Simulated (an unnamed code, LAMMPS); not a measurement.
# Glassy 75SrO-25TiO2 (mol %) (63 atoms): geometry optimisation, part 2 of 2

Aim: bring glassy 75SrO-25TiO2 (mol %) (63 atoms) to a nearby minimum of the energy and see what moves.

unnamed code; Kohn-Sham DFT, PBEsol, PAW (set soft_1), plane waves.

The cell: 21 Sr, 7 Ti and 35 O. The quench rate of 25 K/ps is many orders above laboratory rates. The starting topology of bonds comes from the classical model. Only the Γ point is sampled, in a cell whose shortest periodic width is 10 Å.

So far. Step 3 (Single point at the start): The r.m.s. force component of 0.71 eV/Å sets the starting point.

### Step 4. Relaxation

With the cell held, the atoms are moved downhill towards a nearby minimum.

Contents of input.yaml:

```yaml
crystal:
  lattice:
    - [9.9912, 0.0, 0.0]
    - [0.0, 9.9912, 0.0]
    - [0.0, 0.0, 9.9912]
  atoms:
    [... the 63 atom lines of step 3 ...]
kpoints:
  mp_grid: { grid: [1, 1, 1] }
hamiltonian:
  xc: pbesol
  pseudopotentials: { kind: paw, paw: { folder: soft_1 }, xc_functional: pbe }
scf:
  occupations: { method: fixed }
output:
  forces: true
relax:
  f_tol: 0.05
  max_steps: 120
```

Launch:

```
dft run input.yaml --threads 4 --pin off --max-ram 8192MiB --backend cpu --events-out ev --progress --plain --runs-dir out
```

Numbers of over 12 decimals in the logs are rounded to 6 here.

The program printed:

```text
[...]
Crystal: 63 atoms, lattice volume = 997.362 Å³
Basis set: ecut = 420 eV, 19549 PW (Γ), exchange–correlation on 144×144×144 points (8 copies of the dense FFT grid, shifted against one another)
Bands: 315, of which v1, the nominal top of the filled ones, is band 252 counted from 1 (251 counted from 0)
Symmetry: 1 space group operations
[...]
k-points: 1
[...]
SCF iter   1: F=—  HF=-110395.493339 eV  |F-HF|=—  |Δ(HF+E_count)|=         —  Δρ=1.05e-1  dr2=2.81e2  ethr=3.10e-3  ⟨swp⟩=9.0  Hψ=1354  notcnv=0  defer=60
[...]
SCF iter  12: F=-110368.919575 eV  HF=-110368.919577 eV  |F-HF|=2.34e-6  |Δ(HF+E_count)|=   1.31e-5  Δρ=3.92e-5  dr2=1.72e-5  ethr=1.24e-8  ⟨swp⟩=5.0  Hψ=922  notcnv=0
SCF 1 converged in 12 iterations: F = -110368.919575 eV  dr2 = 1.72e-5
[...]
relax step   1: F+E_penalty+E_count = -110368.91957468 eV  Δ(F+E_penalty+E_count) = +0.000e0 eV  max|allowed force component| = 2.007e0 eV/Å  Δτ_max = 0.0000 Å  (12 SCF iters, dr2 threshold 6.25e-5 eV, accepted)
[...]
relax step   2: F+E_penalty+E_count = -110371.83656015 eV  Δ(F+E_penalty+E_count) = -2.917e0 eV  max|allowed force component| = 1.208e0 eV/Å  Δτ_max = 0.1949 Å  (8 SCF iters, dr2 threshold 1.00e-4 eV, accepted)
[...]
relax step   3: F+E_penalty+E_count = -110372.98119758 eV  Δ(F+E_penalty+E_count) = -1.145e0 eV  max|allowed force component| = 7.428e-1 eV/Å  Δτ_max = 0.1777 Å  (8 SCF iters, dr2 threshold 9.11e-5 eV, accepted)
relax step   4: F+E_penalty+E_count = -110373.70967566 eV  Δ(F+E_penalty+E_count) = -7.285e-1 eV  max|allowed force component| = 6.263e-1 eV/Å  Δτ_max = 0.2000 Å  (7 SCF iters, dr2 threshold 1.00e-4 eV, accepted)
relax step   5: F+E_penalty+E_count = -110374.25472923 eV  Δ(F+E_penalty+E_count) = -5.451e-1 eV  max|allowed force component| = 5.584e-1 eV/Å  Δτ_max = 0.1932 Å  (8 SCF iters, dr2 threshold 1.00e-4 eV, accepted)
relax step   6: F+E_penalty+E_count = -110374.54888621 eV  Δ(F+E_penalty+E_count) = -2.942e-1 eV  max|allowed force component| = 2.442e-1 eV/Å  Δτ_max = 0.2000 Å  (9 SCF iters, dr2 threshold 1.00e-4 eV, accepted)
relax step   7: F+E_penalty+E_count = -110374.64877050 eV  Δ(F+E_penalty+E_count) = -9.988e-2 eV  max|allowed force component| = 3.868e-1 eV/Å  Δτ_max = 0.2000 Å  (9 SCF iters, dr2 threshold 1.14e-5 eV, accepted)
relax step   8: F+E_penalty+E_count = -110374.67159695 eV  Δ(F+E_penalty+E_count) = -2.283e-2 eV  max|allowed force component| = 2.381e-1 eV/Å  Δτ_max = 0.0527 Å  (6 SCF iters, dr2 threshold 2.86e-5 eV, accepted)
relax step   9: F+E_penalty+E_count = -110374.79507857 eV  Δ(F+E_penalty+E_count) = -1.235e-1 eV  max|allowed force component| = 2.100e-1 eV/Å  Δτ_max = 0.2000 Å  (9 SCF iters, dr2 threshold 2.15e-5 eV, accepted)
relax step  10: F+E_penalty+E_count = -110374.90329254 eV  Δ(F+E_penalty+E_count) = -1.082e-1 eV  max|allowed force component| = 4.280e-1 eV/Å  Δτ_max = 0.1948 Å  (8 SCF iters, dr2 threshold 1.67e-5 eV, accepted)
relax step  11: F+E_penalty+E_count = -110375.01660918 eV  Δ(F+E_penalty+E_count) = -1.133e-1 eV  max|allowed force component| = 3.271e-1 eV/Å  Δτ_max = 0.1983 Å  (6 SCF iters, dr2 threshold 1.00e-4 eV, accepted)
relax step  12: F+E_penalty+E_count = -110375.15174318 eV  Δ(F+E_penalty+E_count) = -1.351e-1 eV  max|allowed force component| = 3.059e-1 eV/Å  Δτ_max = 0.2000 Å  (7 SCF iters, dr2 threshold 6.25e-5 eV, accepted)
relax step  13: F+E_penalty+E_count = -110375.27783604 eV  Δ(F+E_penalty+E_count) = -1.261e-1 eV  max|allowed force component| = 1.905e-1 eV/Å  Δτ_max = 0.1949 Å  (7 SCF iters, dr2 threshold 5.47e-5 eV, accepted)
relax step  14: F+E_penalty+E_count = -110375.34685958 eV  Δ(F+E_penalty+E_count) = -6.902e-2 eV  max|allowed force component| = 1.662e-1 eV/Å  Δτ_max = 0.2000 Å  (9 SCF iters, dr2 threshold 1.41e-5 eV, accepted)
relax step  15: F+E_penalty+E_count = -110375.33477896 eV  Δ(F+E_penalty+E_count) = +1.208e-2 eV  max|allowed force component| = 1.986e-1 eV/Å  Δτ_max = 0.0505 Å  (8 SCF iters, dr2 threshold 1.07e-5 eV, rejected (line search))
relax step  16: F+E_penalty+E_count = -110375.36288187 eV  Δ(F+E_penalty+E_count) = -1.602e-2 eV  max|allowed force component| = 8.810e-2 eV/Å  Δτ_max = 0.0246 Å  (10 SCF iters, accepted)
relax step  17: F+E_penalty+E_count = -110375.36499946 eV  Δ(F+E_penalty+E_count) = -2.118e-3 eV  max|allowed force component| = 7.525e-2 eV/Å  Δτ_max = 0.1000 Å  (11 SCF iters, accepted)
[...]
relax step  18: F+E_penalty+E_count = -110375.37031466 eV  Δ(F+E_penalty+E_count) = -5.315e-3 eV  max|allowed force component| = 4.291e-2 eV/Å  Δτ_max = 0.0246 Å  (10 SCF iters, accepted)
SCF converged after 10 iterations
Free energy (F): -110375.370315 eV
[...]
Internal energy: -110375.370315 eV  (E = F + TS)
E sigma→0 (E₀):  -110375.370315 eV
Fermi energy:    7.606081 eV
[...]
--- Forces (eV/Å), atoms counted from 1 ---
  atom   1  Sr    -0.00471475     0.00743035    -0.00500102
  atom   2  Sr    -0.00977805    -0.02721508     0.01690911
  atom   3  Sr     0.01321172     0.00686626     0.00954130
  atom   4  Sr    -0.00138936     0.02745697    -0.02101031
  atom   5  Sr     0.00395414    -0.00538535     0.01363225
  atom   6  Sr    -0.01409101    -0.01576588    -0.00471082
  atom   7  Sr     0.02997180    -0.01384941     0.00323991
  atom   8  Sr    -0.00723773     0.01528551     0.00039691
  atom   9  Sr     0.00154553     0.02636117    -0.01418707
  atom  10  Sr     0.00239899    -0.00032147    -0.00766971
  atom  11  Sr     0.00025303     0.01545284     0.00212802
  atom  12  Sr    -0.03007236     0.00839117     0.01301648
  atom  13  Sr     0.00102440    -0.00367297    -0.00380717
  atom  14  Sr    -0.01520975    -0.01293665    -0.02320459
[...]
atom  62  O      0.02329635     0.02639191    -0.01181368
  atom  63  O      0.01138642    -0.00363017    -0.01289876
  max |Σ_I F_I| component: 8.80e-5 eV/Å
--- Relaxed structure (18 steps of the walk, 17 accepted, 0 SCFs on fresh bases) ---
  F+E_penalty+E_count = -110375.37031466 eV   max|allowed force component| = 4.291e-2 eV/Å
  atoms:
    - { symbol: Sr, position: [0.575468, 0.078638, 0.328356] }
    - { symbol: Sr, position: [0.834408, 0.788075, 0.707038] }
    - { symbol: Sr, position: [1.024222, 0.091255, 0.760400] }
    - { symbol: Sr, position: [0.931135, 0.221739, 0.452278] }
[...]
- { symbol: O, position: [0.158989, 0.279608, 0.839853] }
```

Elapsed: 1.8 min, on 4 threads of Arm Neoverse V2, shared host; peak memory 1.2 GiB.

Step by step:

```csv
step,energy less that of the first step (eV),largest force component (eV/Å)
1,0.0000,2.0070
2,-2.9170,1.2075
3,-4.0616,0.7428
4,-4.7901,0.6263
5,-5.3352,0.5584
6,-5.6293,0.2442
7,-5.7292,0.3868
8,-5.7520,0.2381
9,-5.8755,0.2100
10,-5.9837,0.4280
11,-6.0970,0.3271
12,-6.2322,0.3059
13,-6.3583,0.1905
14,-6.4273,0.1662
15,-6.4152,0.1986
16,-6.4433,0.0881
17,-6.4454,0.0753
18,-6.4507,0.0429
```

Relaxation step 15 was tried and not accepted.

The atoms that moved most (Å):

```csv
atom,dx,dy,dz,length
O38,0.242,0.708,-1.135,1.360
O52,-0.526,0.380,-0.838,1.060
O43,0.659,0.631,-0.295,0.959
O48,-0.687,0.379,-0.303,0.841
Ti28,0.033,0.494,-0.673,0.835
O59,-0.457,-0.623,-0.094,0.778
O54,0.363,-0.473,-0.480,0.766
O30,0.231,0.654,0.294,0.753
```

The relaxation changed the energy by -102 meV/atom, and atoms moved by 0.56 Å r.m.s., 1.4 Å at most.

### Step 5. Local order after relaxation

Bonds before and after, by the cutoffs listed below:

```csv
pair,bonds before,bonds after,mean before (Å),mean after (Å),spread before (Å),spread after (Å)
O-Sr,137,127,2.690,2.577,0.203,0.208
```

Density 4.55 g/cm³, 15.83 Å³ an atom.

g(r), total and by pair (bins of 0.2 Å):

| r (Å) | total | O-O | O-Sr | O-Ti | Sr-Sr | Sr-Ti | Ti-Ti |
| --- | --- | --- | --- | --- | --- | --- | --- |
| 1.70 | 0.13 | 0.00 | 0.00 | 1.06 | 0.00 | 0.00 | 0.00 |
| 1.90 | 1.24 | 0.00 | 0.00 | 10.04 | 0.00 | 0.00 | 0.00 |
| 2.10 | 0.43 | 0.00 | 0.00 | 3.50 | 0.00 | 0.00 | 0.00 |
| 2.30 | 0.62 | 0.00 | 1.57 | 0.33 | 0.00 | 0.00 | 0.00 |
| 2.50 | 2.30 | 0.20 | 5.96 | 0.24 | 0.00 | 0.00 | 0.00 |
| 2.70 | 1.33 | 1.63 | 2.02 | 0.66 | 0.00 | 0.00 | 0.00 |
| 2.90 | 1.00 | 2.62 | 0.51 | 0.00 | 0.00 | 0.00 | 0.00 |
| 3.10 | 0.87 | 1.43 | 0.39 | 0.16 | 0.91 | 1.65 | 3.42 |
| 3.30 | 1.08 | 1.31 | 0.49 | 0.15 | 1.81 | 3.74 | 0.00 |
| 3.50 | 1.05 | 1.11 | 0.53 | 0.13 | 2.23 | 3.33 | 0.00 |
| 3.70 | 0.95 | 1.10 | 0.60 | 0.36 | 2.22 | 1.19 | 1.20 |
| 3.90 | 0.87 | 1.15 | 0.54 | 0.53 | 1.32 | 1.25 | 1.08 |
| 4.10 | 0.78 | 0.61 | 0.54 | 0.66 | 1.61 | 1.78 | 0.00 |
| 4.30 | 0.85 | 0.66 | 0.96 | 1.05 | 0.77 | 0.87 | 0.84 |
| 4.50 | 0.99 | 0.73 | 0.87 | 2.24 | 0.97 | 0.67 | 0.00 |
| 4.70 | 1.18 | 1.14 | 1.37 | 1.17 | 0.82 | 0.97 | 0.74 |
| 4.90 | 1.17 | 0.87 | 1.60 | 1.57 | 0.37 | 0.90 | 0.67 |

Bonds by pair of elements; cutoffs follow the first minimum of g(r), held within bounds set by covalent radii, and pairs that aren't listed don't count as bonded:

| pair A-B | cutoff (Å) | bonds | mean length (Å) | spread (Å) | shortest (Å) | B about A | A about B |
| --- | --- | --- | --- | --- | --- | --- | --- |
| O-Sr | 3.23 | 127 | 2.58 | 0.208 | 2.27 | 3.63 | 6.05 |
| O-Ti | 2.64 | 35 | 1.95 | 0.153 | 1.75 | 1 | 5 |

The cutoff for O-Ti falls short of the minimum of g(r), so counts run low and odd coordinations can be artefacts.

How many atoms have how many bonded neighbours:

| element | mean | 2 | 3 | 4 | 5 | 6 | 7 | 8 |
| --- | --- | --- | --- | --- | --- | --- | --- | --- |
| O | 4.63 | 1 | 1 | 13 | 15 | 5 | 0 | 0 |
| Sr | 6.05 | 0 | 0 | 0 | 5 | 11 | 4 | 1 |
| Ti | 5 | 0 | 0 | 1 | 5 | 1 | 0 | 0 |

Bond angles (no mean is given where the spread exceeds 20°):

| angle | count | mean (°) | spread (°) |
| --- | --- | --- | --- |
| O-Sr-O | 327 | - | - |
| Sr-O-Sr | 184 | - | - |
| Sr-O-Ti | 117 | - | - |
| O-Ti-O | 71 | - | - |
| Ti-O-Ti | 6 | - | - |

Bond length by coordination (bonds to H left out):

```csv
element,coordination,atoms,mean bond length (Å)
O,2,1,2.07
O,3,1,2.11
O,4,13,2.36
O,5,15,2.47
O,6,5,2.58
Sr,5,5,2.49
Sr,6,11,2.58
Sr,7,4,2.62
Sr,8,1,2.69
Ti,4,1,1.81
Ti,5,5,1.94
Ti,6,1,2.07
```

For some of the pairs, g(r) has its first main peak near 2.9 Å (O-O), 2.5 Å (O-Sr), 1.9 Å (O-Ti), 3.4 Å (Sr-Sr) and 3.3 Å (Sr-Ti).

### Step 6. Single point at the relaxed geometry

The electronic structure is read at the final geometry, in a run of its own.

Contents of input.yaml:

```yaml
crystal:
  lattice:
    - [9.9912, 0.0, 0.0]
    - [0.0, 9.9912, 0.0]
    - [0.0, 0.0, 9.9912]
  atoms:
    - { symbol: Sr, position: [0.57547, 0.07864, 0.32836] }
    - { symbol: Sr, position: [0.83441, 0.78807, 0.70704] }
    - { symbol: Sr, position: [0.02422, 0.09126, 0.7604] }
    - { symbol: Sr, position: [0.93113, 0.22174, 0.45228] }
    - { symbol: Sr, position: [0.88404, 0.33829, 0.1706] }
    - { symbol: Sr, position: [0.50963, 0.81212, 0.57327] }
    - { symbol: Sr, position: [0.78382, 0.97789, 0.02613] }
    - { symbol: Sr, position: [0.95493, 0.39941, 0.86869] }
    - { symbol: Sr, position: [0.33025, 0.5617, 0.696] }
    - { symbol: Sr, position: [0.74982, 0.6458, 0.33566] }
    - { symbol: Sr, position: [0.65848, 0.1159, 0.65483] }
    - { symbol: Sr, position: [0.2532, 0.53013, 0.03031] }
    - { symbol: Sr, position: [0.28435, 0.19645, 0.02663] }
    - { symbol: Sr, position: [0.07184, 0.9996, 0.16469] }
    - { symbol: Sr, position: [0.24664, 0.30887, 0.35849] }
    - { symbol: Sr, position: [0.33333, 0.21784, 0.68328] }
    - { symbol: Sr, position: [0.12352, 0.68926, 0.35931] }
    - { symbol: Sr, position: [0.60037, 0.65687, 0.95573] }
    - { symbol: Sr, position: [0.61386, 0.32964, 0.89308] }
    - { symbol: Sr, position: [0.96459, 0.52859, 0.5819] }
    - { symbol: Sr, position: [0.36449, 0.83694, 0.18415] }
    - { symbol: Ti, position: [0.52675, 0.46431, 0.21051] }
    - { symbol: Ti, position: [0.9743, 0.69441, 0.02359] }
    - { symbol: Ti, position: [0.19186, 0.83321, 0.85462] }
    - { symbol: Ti, position: [0.66922, 0.40905, 0.54546] }
    - { symbol: Ti, position: [0.47619, 0.94431, 0.8927] }
    - { symbol: Ti, position: [0.87562, 0.92328, 0.42232] }
    - { symbol: Ti, position: [0.25522, 0.99288, 0.45359] }
    - { symbol: O, position: [0.88409, 0.451, 0.38422] }
    - { symbol: O, position: [0.18019, 0.91781, 0.70213] }
    - { symbol: O, position: [0.69788, 0.59294, 0.59355] }
    - { symbol: O, position: [0.10099, 0.23864, 0.1893] }
    - { symbol: O, position: [0.00568, 0.88781, 0.91751] }
    - { symbol: O, position: [0.18867, 0.49397, 0.50899] }
    - { symbol: O, position: [0.48112, 0.12715, 0.85897] }
    - { symbol: O, position: [0.53608, 0.34946, 0.65222] }
    - { symbol: O, position: [0.82251, 0.34085, 0.65872] }
    - { symbol: O, position: [0.43356, 0.04119, 0.53861] }
    - { symbol: O, position: [0.68654, 0.24104, 0.4468] }
    - { symbol: O, position: [0.15317, 0.74529, 0.11078] }
    - { symbol: O, position: [0.28834, 0.96052, 0.97299] }
    - { symbol: O, position: [0.9192, 0.74585, 0.47701] }
    - { symbol: O, position: [0.45185, 0.62054, 0.15766] }
    - { symbol: O, position: [0.39787, 0.78617, 0.81515] }
    - { symbol: O, position: [0.63854, 0.90427, 0.79167] }
    - { symbol: O, position: [0.44033, 0.48748, 0.89083] }
    - { symbol: O, position: [0.67416, 0.45765, 0.104] }
    - { symbol: O, position: [0.41012, 0.33061, 0.17751] }
    - { symbol: O, position: [0.31724, 0.81206, 0.43303] }
    - { symbol: O, position: [0.87236, 0.01479, 0.58176] }
    - { symbol: O, position: [0.68666, 0.8799, 0.42298] }
    - { symbol: O, position: [0.31159, 0.0536, 0.28992] }
    - { symbol: O, position: [0.554, 0.91005, 0.05423] }
    - { symbol: O, position: [0.85014, 0.63987, 0.88855] }
    - { symbol: O, position: [0.56762, 0.48144, 0.38556] }
    - { symbol: O, position: [0.07435, 0.93405, 0.38687] }
    - { symbol: O, position: [0.83217, 0.20126, 0.94608] }
    - { symbol: O, position: [0.16779, 0.14883, 0.52785] }
    - { symbol: O, position: [0.86623, 0.76903, 0.14664] }
    - { symbol: O, position: [0.0089, 0.51955, 0.07149] }
    - { symbol: O, position: [0.84872, 0.04686, 0.27551] }
    - { symbol: O, position: [0.14719, 0.65141, 0.83518] }
    - { symbol: O, position: [0.15899, 0.27961, 0.83985] }
kpoints:
  mp_grid: { grid: [1, 1, 1] }
hamiltonian:
  xc: pbesol
  pseudopotentials: { kind: paw, paw: { folder: soft_1 }, xc_functional: pbe }
scf:
  occupations: { method: fixed }
output:
  forces: true
  stress: true
  populations: true
  dos:
    method: { smearing: { sigma: 0.08 } }
    de: 0.1
    projected: { site_lists: { O: [O], Sr: [Sr], Ti: [Ti] } }
  eigenvalues: true
  write_density: true
  write_potential: true
  volumetric_format: npy
  elf: true
```

The program printed:

```text
[...]
Crystal: 63 atoms, lattice volume = 997.362 Å³
Basis set: ecut = 420 eV, 19549 PW (Γ), exchange–correlation on 144×144×144 points (8 copies of the dense FFT grid, shifted against one another)
Bands: 315, of which v1, the nominal top of the filled ones, is band 252 counted from 1 (251 counted from 0)
Symmetry: 1 space group operations
[...]
k-points: 1
[...]
SCF iter   1: F=—  HF=-110395.367768 eV  |F-HF|=—  |Δ(HF+E_count)|=         —  Δρ=7.22e-2  dr2=8.25e1  ethr=3.10e-3  ⟨swp⟩=8.0  Hψ=1321  notcnv=0  defer=59
[...]
SCF iter  17: F=-110375.370323 eV  HF=-110375.370323 eV  |F-HF|=5.56e-9  |Δ(HF+E_count)|=   1.72e-8  Δρ=1.41e-6  dr2=2.17e-8  ethr=1.98e-11  ⟨swp⟩=8.0  Hψ=1879  notcnv=0
SCF 1 converged in 17 iterations: F = -110375.370323 eV  dr2 = 2.17e-8
[...]
SCF converged after 17 iterations
Free energy (F): -110375.370323 eV
[...]
Internal energy: -110375.370323 eV  (E = F + TS)
E sigma→0 (E₀):  -110375.370323 eV
Fermi energy:    7.606056 eV
[...]
--- Forces (eV/Å), atoms counted from 1 ---
  atom   1  Sr    -0.00520779     0.00715169    -0.00536663
  atom   2  Sr    -0.00971270    -0.02657691     0.01638329
  atom   3  Sr     0.01332709     0.00627192     0.00935066
  atom   4  Sr    -0.00072076     0.02733092    -0.02110303
  atom   5  Sr     0.00390008    -0.00508901     0.01360589
  atom   6  Sr    -0.01369339    -0.01551672    -0.00477984
  atom   7  Sr     0.03024749    -0.01429590     0.00324511
  atom   8  Sr    -0.00740570     0.01527971     0.00001966
  atom   9  Sr     0.00159717     0.02624052    -0.01433383
  atom  10  Sr     0.00213697    -0.00036883    -0.00799403
  atom  11  Sr     0.00000275     0.01491955     0.00270171
  atom  12  Sr    -0.03012925     0.00852112     0.01273030
  atom  13  Sr     0.00085105    -0.00376960    -0.00378048
  atom  14  Sr    -0.01513376    -0.01325500    -0.02351516
[...]
atom  62  O      0.02333754     0.02590274    -0.01147634
  atom  63  O      0.01121309    -0.00361711    -0.01251354
  max |Σ_I F_I| component: 9.36e-5 eV/Å
--- Stress (GPa, compression-positive) ---
       -2.367911       1.528133      -0.419156
        1.528133       0.274857      -1.472921
       -0.419156      -1.472921      -0.663148
  P = ⅓ Tr σ = -0.9187 GPa (-9.187 kbar)
--- Band table (eV) ---
[...]
--- Löwdin populations: 63 sites ---
  site symbol       q [e]
     0     Sr      8.2870
     1     Sr      8.2906
     2     Sr      8.3062
[...]
62      O      7.3254
  spilling = 0.014186 (of n_electrons = 504.000000)
```

Elapsed: 18 s, on 4 threads; peak memory 1.2 GiB.

Numbers from this run:

* free energy: -110375.3703 eV
* free energy per atom: -1751.9900 eV/atom
* SCF cycles: 17
* pressure: -0.9187 GPa
* r.m.s. force component: 0.01262 eV/Å
* longest force: 0.05198 eV/Å
* Fermi energy: 7.606 eV
* gap (highest filled to lowest empty level): 3.022 eV
* spilling of the projection: 0.01419

Density of states as counts of states in windows of 1 eV (from the Fermi level), total and the larger projections:

| from (eV) | to (eV) | total | O p | Ti d | O s | Sr p |
| --- | --- | --- | --- | --- | --- | --- |
| -18 | -17 | 17.3 | 0.1 | 0.3 | 10.6 | 4.3 |
| -17 | -16 | 46.7 | 0.3 | 1.1 | 28.7 | 13.9 |
| -16 | -15 | 25.7 | 0.5 | 0.2 | 4.7 | 20.0 |
| -15 | -14 | 79.7 | 1.3 | 0.4 | 9.1 | 68.3 |
| -14 | -13 | 21.7 | 0.2 | 0.1 | 7.3 | 13.7 |
| -13 | -12 | 4.9 | 0.0 | 0.0 | 2.2 | 2.5 |
| -12 | -4 | 0.0 | 0.0 | 0.0 | 0.0 | 0.0 |
| -4 | -3 | 43.3 | 32.2 | 7.1 | 0.3 | 0.5 |
| -3 | -2 | 59.4 | 48.6 | 6.1 | 0.4 | 0.8 |
| -2 | -1 | 55.7 | 50.3 | 1.1 | 0.2 | 0.6 |
| -1 | 0 | 50.8 | 46.9 | 0.5 | 0.1 | 0.7 |
| 0 | 1 | 0.8 | 0.8 | 0.0 | 0.0 | 0.0 |
| 1 | 2 | 0.0 | 0.0 | 0.0 | 0.0 | 0.0 |
| 2 | 3 | 1.3 | 0.1 | 0.6 | 0.1 | 0.0 |
| 3 | 4 | 33.5 | 4.9 | 22.2 | 0.5 | 0.1 |
| 4 | 5 | 32.1 | 4.3 | 12.2 | 0.8 | 0.1 |

The curve was stored every 0.100 eV, coarse against its broadening of 0.08 eV, so these counts are rough.

With fixed occupations the program's Fermi level is the highest filled level; weight inside the gap is the broadening of levels at its edges.

The stored curve holds about 406 of the 504 electrons; the rest, give or take the few that broadening carries across the Fermi level, lie in deeper levels below its range.

The levels nearest the highest filled one (over half full), pooled over k-points and spins:

```csv
level less the highest filled one (eV),occupation
-0.328,2
-0.256,2
-0.201,2
-0.109,2
-0.0869,2
0,2
3.02,0
3.08,0
3.11,0
3.25,0
3.31,0
3.33,0
```

The largest share in the top eV of filled states is O p (96 % of the projected weight), and in the lowest eV of empty states Ti d (73 % of the projected weight).

The surroundings of Ti22, picked at random, nearest first, numbered as they follow in the input and with coordinates relative to it.

```csv
atom,x,y,z,distance (Å),bonds
Ti22,0.00,0.00,0.00,0.00,4
O48,-1.17,-1.34,-0.33,1.80,4
O55,0.41,0.17,1.75,1.80,3
O43,-0.75,1.56,-0.53,1.81,4
O47,1.47,-0.07,-1.06,1.82,5
Sr10,2.23,1.81,1.25,3.13,7
Sr18,0.74,1.92,-2.55,3.27,7
O46,-0.86,0.23,-3.19,3.32,4
Sr12,-2.73,0.66,-1.80,3.34,6
Sr15,-2.80,-1.55,1.48,3.53,5
Sr19,0.87,-1.35,-3.17,3.55,6
O39,1.60,-2.23,2.36,3.62,4
Ti25,1.42,-0.55,3.35,3.68,5
```

The column of bonds counts only the pairs O-Sr within 3.23 Å, O-Ti within 2.64 Å; other neighbours, such as metal atoms beside each other in a compound, aren't counted, and periodic images can show an atom twice.

### Step 7. Summary of results

```json
{"energy change in the relaxation": "-102.4 meV/atom", "r.m.s. displacement": "0.5618 Å", "largest displacement": "1.36 Å", "free energy per atom": "-1751.9900 eV/atom", "pressure": "-0.9187 GPa", "r.m.s. force component": "0.01262 eV/Å", "gap (highest filled to lowest empty level)": "3.022 eV", "wall time of the 3 DFT runs": "2.3 min"}
```

**Reading.** Relaxation lowers the energy by 102 meV/atom and moves atoms by 0.56 Å r.m.s.; the r.m.s. force component goes from 0.71 to 0.013 eV/Å. From the first step to the last the energy fell by 6.451 eV, and the largest move was 1.36 Å (O38). The O-Sr bonds go from 2.690 Å (spread 0.203) to 2.577 Å (spread 0.208), and their number from 137 to 127. The highest filled and lowest empty levels differ by 3.02 eV (at Γ alone); a semilocal functional tends to put such gaps too low. In a disordered cell it changes from sample to sample, and tail or defect levels can set it.

Caveats: The network of bonds at the start is that of the classical potential that made the cell; in DFT atoms moved by 0.56 Å r.m.s.

[Logs are printed without paths, hosts, clocks, repeated set-up lines and the standing remarks that a program may print on its own settings, such as how far it seeks lower states.]

[Hosts, paths, dates, database ids (printed as entryN), source tags and the programs' standing remarks are cut or masked in the printed files.]
